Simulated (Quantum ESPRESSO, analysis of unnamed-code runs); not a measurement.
Entries from a set of simulations; values are calculated unless marked as measured.

Vibrations at Be_B in BN (F-43m) from displaced atoms (Quantum ESPRESSO). The cell holds 128 atoms: 63 B, 64 N and 1 Be. Its edges and angles: a = 10.251 Å, b = 10.251 Å, c = 10.251 Å, α = 60.0°, β = 60.0°, γ = 60.0°. It derives from BN. Nearest the centre at fractional (0.500, 0.500, 0.500): Be85 at 0.02 Å, N86 at 1.65 Å, N78 at 1.66 Å, N54 at 1.66 Å, N84 at 1.67 Å, B91 at 2.56 Å, B115 at 2.56 Å, B83 at 2.56 Å. The calculation used Quantum ESPRESSO plane-wave DFT, PBE, GBRV 1.5 PBE potentials; relaxation of all atoms of a defect supercell at fixed charge in a uniform background (and 2 further levels or steps) in Quantum ESPRESSO 7.5 and analysis of the unnamed code runs 0.2.0, with cutoff 612.256 eV, 265 bands, valence Be: 4.0, N: 5.0, B: 3.0 e, potential kinds Be: us, N: us, B: us in one of its runs. The atoms displaced is 5, the highest modes are 922 (2 modes), 888 (2 modes), 878, 863 cm⁻¹ and the highest mode lies on are Be85, share 0.53. It took 31 runs, 54 min in all on 4 MPI ranks of Intel Xeon Platinum 8488C (Sapphire Rapids), shared host (the runs of this entry). The highest mode lies at 922 cm⁻¹, with a share of 0.53 on Be85. In the relaxed cell the nearest neighbours of Be85 are N78 at 1.65 Å, N54 at 1.65 Å and N86 at 1.65 Å. Limits: harmonic modes at zero temperature, one cell at the zone centre, and PBE's own bond lengths, which move frequencies by a few per cent; hydrogen in a bridge or a short hydrogen bond is strongly anharmonic, and modes on the outer displaced atoms depend on the cut.

[Hosts, paths, dates, database ids (printed as entryN), source tags and the programs' standing remarks are cut or masked in the printed files.]
